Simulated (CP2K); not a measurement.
# Inner-shell spectrum of nitryl fluoride, part 2 of 3

Aim: the absorption lines of gas-phase nitryl fluoride (N K and O K edges), atom by atom, and how they depend on functional, basis and the core-level correction.

CP2K 2026.2; core excitations of nitryl fluoride by linear-response TDDFT with core-valence separation.

So far. Step 2 (Geometry): The optimisation converged. Bond lengths (Å): F1–N2 1.528, N2–O3 1.193, N2–O4 1.193. Step 4 (GW2X correction, N K edge): Against PBEh(45%) in aug-cc-pVTZ, the leading line moves by +4.19 eV, to 404.27 eV.

## (6) GW2X correction, O K edge

Level of this step: core excitations by linear-response TDDFT with core-valence separation, all-electron GAPW, PBEh(45%), GW2X correction of the core level (CP2K).

Changed: GW2X switched on. The orbitals of the earlier run with this functional and basis are copied in, so most of the SCF is skipped.

The input, run.inp:

```
&GLOBAL
  PROJECT mol
  RUN_TYPE ENERGY
  PRINT_LEVEL LOW
  PREFERRED_DIAG_LIBRARY SCALAPACK
&END GLOBAL
&FORCE_EVAL
  &DFT
    BASIS_SET_FILE_NAME EMSL_BASIS_SETS
    POTENTIAL_FILE_NAME POTENTIAL
    AUTO_BASIS RI_XAS MEDIUM
    CHARGE 0
    &MGRID
      CUTOFF 300
      REL_CUTOFF 50
      NGRIDS 5
    &END MGRID
    &QS
      METHOD GAPW
    &END QS
    &POISSON
      PERIODIC NONE
      PSOLVER WAVELET
    &END POISSON
    &SCF
      SCF_GUESS RESTART
      EPS_SCF 1.0E-07
      MAX_SCF 60
    &END SCF
    &XC
      &XC_FUNCTIONAL
        &HYB_GGA_XC_PBEH
          _BETA 0.45
        &END HYB_GGA_XC_PBEH
      &END XC_FUNCTIONAL
      &HF
        FRACTION 0.45
        &MEMORY
          MAX_MEMORY 3600
        &END MEMORY
      &END HF
    &END XC
    &XAS_TDP
      &DONOR_STATES
        DEFINE_EXCITED BY_INDEX
        ATOM_LIST 3 4
        STATE_TYPES 1s 1s
        N_SEARCH 4
        LOCALIZE
      &END DONOR_STATES
      TAMM_DANCOFF T
      N_EXCITED 30
      GRID O 150 200
      &KERNEL
        RI_REGION 3
        &XC_FUNCTIONAL
          &HYB_GGA_XC_PBEH
            _BETA 0.45
          &END HYB_GGA_XC_PBEH
        &END XC_FUNCTIONAL
        &EXACT_EXCHANGE
          FRACTION 0.45
        &END EXACT_EXCHANGE
      &END KERNEL
      &GW2X
      &END GW2X
    &END XAS_TDP
    &LOCALIZE
    &END LOCALIZE
  &END DFT
  &SUBSYS
    &CELL
      ABC 11 11 11
      PERIODIC NONE
    &END CELL
    &TOPOLOGY
      &CENTER_COORDINATES
      &END CENTER_COORDINATES
    &END TOPOLOGY
    &COORD
      F    -1.115324   -0.778585    0.127155
      N     0.133030    0.091139   -0.014443
      O    -0.143784    1.251983   -0.010987
      O     1.126078   -0.564537   -0.101725
    &END COORD
    &KIND F
      BASIS_SET aug-cc-pVTZ
      POTENTIAL ALL
    &END KIND
    &KIND N
      BASIS_SET aug-cc-pVTZ
      POTENTIAL ALL
    &END KIND
    &KIND O
      BASIS_SET aug-cc-pVTZ
      POTENTIAL ALL
    &END KIND
  &END SUBSYS
&END FORCE_EVAL
```

Launch:

```
> OMP_NUM_THREADS=2 cp2k.psmp -i run.inp -o run.out
```

Numbers of over 12 decimals in the logs are rounded to 6 here.

Log:

```text
 [... SCF ...]
 Total energy:                                              -304.677736
 [...]
  # Start of calculations for donor state of type 1s for atom   3 of kind O
    The following localized MO(s) have been associated with the donor state(s)
    based on the overlap with the components of a minimal STO basis:
                                             Spin   MO index     overlap(sum)
                                                1          3          0.99972
[...]
4                        0.000274
      Final GW2X shift for this donor MO (eV):   2.952271
    Calculations done:
    First singlet XAS excitation energy (eV):                530.643064
    Ionization potentials for XPS (GW2X):                    539.432453
  !===========================================================================!
  !     End of TDDFPT driven X-rays absorption spectroscopy calculations      !
  !===========================================================================!
 ENERGY| Total FORCE_EVAL ( QS ) energy [hartree]           -303.502548
```

Wall time 27 s (2 threads of AMD EPYC 9R14 (Zen 4), shared host); peak memory 2.1 GiB; 45 s of CPU time.

The closing ENERGY line (-303.503 Ha) differs from the SCF total energy (-304.678 Ha); it is printed after the GW2X step and isn't used here.

Against PBEh(45%) in aug-cc-pVTZ, the leading lines move by +2.95 eV (O3, to 530.62) and +2.95 eV (O4, to 530.64).

```csv
atom,GW2X shift (eV),core ionisation energy (eV),leading line (eV),term value (eV)
O3,2.96,539.42,530.62,8.80
O4,2.95,539.43,530.64,8.79
```

## (7) Another functional, N K edge

Changed: functional from PBEh(45%) to PBE0.

The input, run.inp:

```
&GLOBAL
  PROJECT mol
  RUN_TYPE ENERGY
  PRINT_LEVEL LOW
  PREFERRED_DIAG_LIBRARY SCALAPACK
&END GLOBAL
&FORCE_EVAL
  &DFT
    BASIS_SET_FILE_NAME EMSL_BASIS_SETS
    POTENTIAL_FILE_NAME POTENTIAL
    AUTO_BASIS RI_XAS MEDIUM
    CHARGE 0
    &MGRID
      CUTOFF 300
      REL_CUTOFF 50
      NGRIDS 5
    &END MGRID
    &QS
      METHOD GAPW
    &END QS
    &POISSON
      PERIODIC NONE
      PSOLVER WAVELET
    &END POISSON
    &SCF
      SCF_GUESS ATOMIC
      EPS_SCF 1.0E-07
      MAX_SCF 60
    &END SCF
    &XC
      &XC_FUNCTIONAL
        &HYB_GGA_XC_PBEH
        &END HYB_GGA_XC_PBEH
      &END XC_FUNCTIONAL
      &HF
        FRACTION 0.25
        &MEMORY
          MAX_MEMORY 3600
        &END MEMORY
      &END HF
    &END XC
    &XAS_TDP
      &DONOR_STATES
        DEFINE_EXCITED BY_INDEX
        ATOM_LIST 2
        STATE_TYPES 1s
        N_SEARCH 4
        LOCALIZE
      &END DONOR_STATES
      TAMM_DANCOFF T
      N_EXCITED 30
      GRID N 150 200
      &KERNEL
        RI_REGION 3
        &XC_FUNCTIONAL
          &HYB_GGA_XC_PBEH
          &END HYB_GGA_XC_PBEH
        &END XC_FUNCTIONAL
        &EXACT_EXCHANGE
          FRACTION 0.25
        &END EXACT_EXCHANGE
      &END KERNEL
    &END XAS_TDP
    &LOCALIZE
    &END LOCALIZE
  &END DFT
  &SUBSYS
    &CELL
      ABC 11 11 11
      PERIODIC NONE
    &END CELL
    &TOPOLOGY
      &CENTER_COORDINATES
      &END CENTER_COORDINATES
    &END TOPOLOGY
    &COORD
      F    -1.115324   -0.778585    0.127155
      N     0.133030    0.091139   -0.014443
      O    -0.143784    1.251983   -0.010987
      O     1.126078   -0.564537   -0.101725
    &END COORD
    &KIND F
      BASIS_SET aug-cc-pVTZ
      POTENTIAL ALL
    &END KIND
    &KIND N
      BASIS_SET aug-cc-pVTZ
      POTENTIAL ALL
    &END KIND
    &KIND O
      BASIS_SET aug-cc-pVTZ
      POTENTIAL ALL
    &END KIND
  &END SUBSYS
&END FORCE_EVAL
```

Log:

```text
 [... SCF ...]
 Total energy:                                              -304.705881
 [...]
  # Start of calculations for donor state of type 1s for atom   2 of kind N
    The following localized MO(s) have been associated with the donor state(s)
    based on the overlap with the components of a minimal STO basis:
                                             Spin   MO index     overlap(sum)
                                                1          4          1.00216
    The next best overlap for spin 1 is 0.00000 for MO with index    1
    Mulliken population analysis retricted to the associated MO(s) yields:
                                                  Spin  MO index     charge
                                                     1         4      1.003
    Calculations done:
    First singlet XAS excitation energy (eV):                393.970479
  !===========================================================================!
  !     End of TDDFPT driven X-rays absorption spectroscopy calculations      !
  !===========================================================================!
 ENERGY| Total FORCE_EVAL ( QS ) energy [hartree]           -304.705881
```

It took 46 s on 2 threads; peak memory 1.9 GiB; 78 s of CPU time.

Against PBEh(45%) in aug-cc-pVTZ, the leading line moves by -6.11 eV, to 393.97 eV; the strength of N2's goes from 0.0764 to 0.0653. The next line of N2 over the strength cut lies 1.39 eV higher, against 1.46.

## (8) Another functional, O K edge

Changed: functional from PBEh(45%) to PBE.

The input, run.inp:

```
&GLOBAL
  PROJECT mol
  RUN_TYPE ENERGY
  PRINT_LEVEL LOW
  PREFERRED_DIAG_LIBRARY SCALAPACK
&END GLOBAL
&FORCE_EVAL
  &DFT
    BASIS_SET_FILE_NAME EMSL_BASIS_SETS
    POTENTIAL_FILE_NAME POTENTIAL
    AUTO_BASIS RI_XAS MEDIUM
    CHARGE 0
    &MGRID
      CUTOFF 300
      REL_CUTOFF 50
      NGRIDS 5
    &END MGRID
    &QS
      METHOD GAPW
    &END QS
    &POISSON
      PERIODIC NONE
      PSOLVER WAVELET
    &END POISSON
    &SCF
      SCF_GUESS ATOMIC
      EPS_SCF 1.0E-07
      MAX_SCF 60
    &END SCF
    &XC
      &XC_FUNCTIONAL
        &PBE
        &END PBE
      &END XC_FUNCTIONAL
    &END XC
    &XAS_TDP
      &DONOR_STATES
        DEFINE_EXCITED BY_INDEX
        ATOM_LIST 3 4
        STATE_TYPES 1s 1s
        N_SEARCH 4
        LOCALIZE
      &END DONOR_STATES
      TAMM_DANCOFF T
      N_EXCITED 30
      GRID O 150 200
      &KERNEL
        RI_REGION 3
        &XC_FUNCTIONAL
          &PBE
          &END PBE
        &END XC_FUNCTIONAL
      &END KERNEL
    &END XAS_TDP
    &LOCALIZE
    &END LOCALIZE
  &END DFT
  &SUBSYS
    &CELL
      ABC 11 11 11
      PERIODIC NONE
    &END CELL
    &TOPOLOGY
      &CENTER_COORDINATES
      &END CENTER_COORDINATES
    &END TOPOLOGY
    &COORD
      F    -1.115324   -0.778585    0.127155
      N     0.133030    0.091139   -0.014443
      O    -0.143784    1.251983   -0.010987
      O     1.126078   -0.564537   -0.101725
    &END COORD
    &KIND F
      BASIS_SET aug-cc-pVTZ
      POTENTIAL ALL
    &END KIND
    &KIND N
      BASIS_SET aug-cc-pVTZ
      POTENTIAL ALL
    &END KIND
    &KIND O
      BASIS_SET aug-cc-pVTZ
      POTENTIAL ALL
    &END KIND
  &END SUBSYS
&END FORCE_EVAL
```

Log:

```text
[banner, memory and clock lines left out]
 [... set-up lines ...]
 [... banner ...]
 TOTAL NUMBERS AND MAXIMUM NUMBERS
  Total number of            - Atomic kinds:                                   3
                             - Atoms:                                          4
                             - Shell sets:                                    52
                             - Shells:                                        56
                             - Primitive Cartesian functions:                 88
                             - Cartesian basis functions:                    220
                             - Spherical basis functions:                    184
  Maximum angular momentum of the orbital basis functions:                     3
 SCF PARAMETERS         Density guess:                                    ATOMIC
                        max_scf:                                              60
                        max_scf_history:                                       0
                        max_diis:                                              4
                        eps_scf:                                        1.00E-07
                        eps_scf_history:                                0.00E+00
                        eps_diis:                                       1.00E-01
                        eps_eigval:                                     1.00E-05
                        level_shift [a.u.]:                             0.000000
                        Mixing method:                           DIRECT_P_MIXING
                        No outer SCF
 Extrapolation method: initial_guess
 Number of electrons:                                                         32
 Number of occupied orbitals:                                                 16
 Number of molecular orbitals:                                                16
 Number of orbital functions:                                                184
 Number of independent orbital functions:                                    184
 SCF WAVEFUNCTION OPTIMIZATION
  Step     Update method      Time    Convergence         Total energy    Change
     1 P_Mix/Diag. 0.40E+00    1.3     0.24523646      -305.4847595539 -3.05E+02
     2 P_Mix/Diag. 0.40E+00    0.9     0.11905423      -305.1830939636  3.02E-01
     3 P_Mix/Diag. 0.40E+00    0.9     0.08162955      -305.0079348705  1.75E-01
     4 DIIS/Diag.  0.46E-01    0.9     0.04211986      -304.9041418303  1.04E-01
     5 DIIS/Diag.  0.22E-01    0.9     0.05201353      -304.7490680956  1.55E-01
     6 P_Mix/Diag. 0.40E+00    0.9     0.20259950      -304.6201627945  1.29E-01
[...]
59 P_Mix/Diag. 0.40E+00    0.9     0.15032797      -304.6532419572  2.07E-06
    60 P_Mix/Diag. 0.40E+00    0.9     0.15032802      -304.6532439883 -2.03E-06
  Leaving inner SCF loop after reaching    60 steps.
  Electronic density on regular grids:        -23.6219038852        8.3780961148
  Core density on regular grids:               32.0000000000        0.0000000000
  Hard and soft densities (Lebedev):          -95.3423668408      -86.9642718420
  Total Rho_soft + Rho1_hard - Rho1_soft      -31.9999988840
  Total charge density (r-space):               0.0000011160
  Total Rho_soft + Rho0_soft (g-space):         0.0000007876
  Overlap energy of the core charge distribution:               1.56919e-07
  Self energy of the core charge distribution:               -298.183207
  Core Hamiltonian energy:                                    -24.991904
  Hartree energy:                                              50.185516
  Exchange-correlation energy:                                -13.565235
  GAPW| Exc from hard and soft atomic rho1:                   -20.491443
  GAPW| local Eh = 1 center integrals:                          2.393029
  Total energy:                                              -304.653244
 *******************************************************************************
 *   ___                                                                       *
 *  /   \                                                                      *
 * [ABORT]                                                                     *
 *  \___/     SCF run NOT converged. To continue the calculation regardless,   *
 *    |             please set the keyword IGNORE_CONVERGENCE_FAILURE.         *
 *  O/|                                                                        *
 * /| |                                                                        *
 * / \                                                            qs_scf.F:702 *
 *******************************************************************************
```

Run time: 56 s. Hardware: 2 threads; peak memory 0.83 GiB.

The run stopped without converging, so none of its numbers is a property of the system.

## (9) Another basis, N K edge

Changed: basis from aug-cc-pVTZ to 6-31G*.

The input, run.inp:

```
&GLOBAL
  PROJECT mol
  RUN_TYPE ENERGY
  PRINT_LEVEL LOW
  PREFERRED_DIAG_LIBRARY SCALAPACK
&END GLOBAL
&FORCE_EVAL
  &DFT
    BASIS_SET_FILE_NAME EMSL_BASIS_SETS
    POTENTIAL_FILE_NAME POTENTIAL
    AUTO_BASIS RI_XAS MEDIUM
    CHARGE 0
    &MGRID
      CUTOFF 300
      REL_CUTOFF 50
      NGRIDS 5
    &END MGRID
    &QS
      METHOD GAPW
    &END QS
    &POISSON
      PERIODIC NONE
      PSOLVER WAVELET
    &END POISSON
    &SCF
      SCF_GUESS ATOMIC
      EPS_SCF 1.0E-07
      MAX_SCF 60
    &END SCF
    &XC
      &XC_FUNCTIONAL
        &HYB_GGA_XC_PBEH
          _BETA 0.45
        &END HYB_GGA_XC_PBEH
      &END XC_FUNCTIONAL
      &HF
        FRACTION 0.45
        &MEMORY
          MAX_MEMORY 3600
        &END MEMORY
      &END HF
    &END XC
    &XAS_TDP
      &DONOR_STATES
        DEFINE_EXCITED BY_INDEX
        ATOM_LIST 2
        STATE_TYPES 1s
        N_SEARCH 4
        LOCALIZE
      &END DONOR_STATES
      TAMM_DANCOFF T
      N_EXCITED 30
      GRID N 150 200
      &KERNEL
        RI_REGION 3
        &XC_FUNCTIONAL
          &HYB_GGA_XC_PBEH
            _BETA 0.45
          &END HYB_GGA_XC_PBEH
        &END XC_FUNCTIONAL
        &EXACT_EXCHANGE
          FRACTION 0.45
        &END EXACT_EXCHANGE
      &END KERNEL
    &END XAS_TDP
    &LOCALIZE
    &END LOCALIZE
  &END DFT
  &SUBSYS
    &CELL
      ABC 11 11 11
      PERIODIC NONE
    &END CELL
    &TOPOLOGY
      &CENTER_COORDINATES
      &END CENTER_COORDINATES
    &END TOPOLOGY
    &COORD
      F    -1.115324   -0.778585    0.127155
      N     0.133030    0.091139   -0.014443
      O    -0.143784    1.251983   -0.010987
      O     1.126078   -0.564537   -0.101725
    &END COORD
    &KIND F
      BASIS_SET 6-31G*
      POTENTIAL ALL
    &END KIND
    &KIND N
      BASIS_SET 6-31G*
      POTENTIAL ALL
    &END KIND
    &KIND O
      BASIS_SET 6-31G*
      POTENTIAL ALL
    &END KIND
  &END SUBSYS
&END FORCE_EVAL
```

Log:

```text
 [... SCF ...]
 Total energy:                                              -304.548158
 [...]
  # Start of calculations for donor state of type 1s for atom   2 of kind N
    The following localized MO(s) have been associated with the donor state(s)
    based on the overlap with the components of a minimal STO basis:
                                             Spin   MO index     overlap(sum)
                                                1          4          1.00074
    The next best overlap for spin 1 is 0.00000 for MO with index    1
    Mulliken population analysis retricted to the associated MO(s) yields:
                                                  Spin  MO index     charge
                                                     1         4      1.001
    Calculations done:
    First singlet XAS excitation energy (eV):                400.466064
  !===========================================================================!
  !     End of TDDFPT driven X-rays absorption spectroscopy calculations      !
  !===========================================================================!
 ENERGY| Total FORCE_EVAL ( QS ) energy [hartree]           -304.548158
```

It took 20 s on 2 threads; peak memory 0.98 GiB; 31 s of CPU time.

Against PBEh(45%) in aug-cc-pVTZ, the leading line moves by +0.39 eV, to 400.47 eV; the strength of N2's goes from 0.0764 to 0.0727. The next line of N2 over the strength cut lies 1.54 eV higher, against 1.46.

```csv
atom,energy (eV),states,"strength, one atom"
N2 (bonded to F and 2 O),400.47,1,0.0727
,402.01,1,0.0665
,409.93,1,0.0266
,414.57,1,0.0968
```

(Part 2 of 3 ends here.)

[Banner, clock and machine lines of the logs are left out without a mark of their own.]

[Logs are printed without paths, hosts, clocks, repeated set-up lines and the standing remarks that a program may print on its own settings, such as how far it seeks lower states.]

[Hosts, paths, dates, database ids (printed as entryN), source tags and the programs' standing remarks are cut or masked in the printed files.]
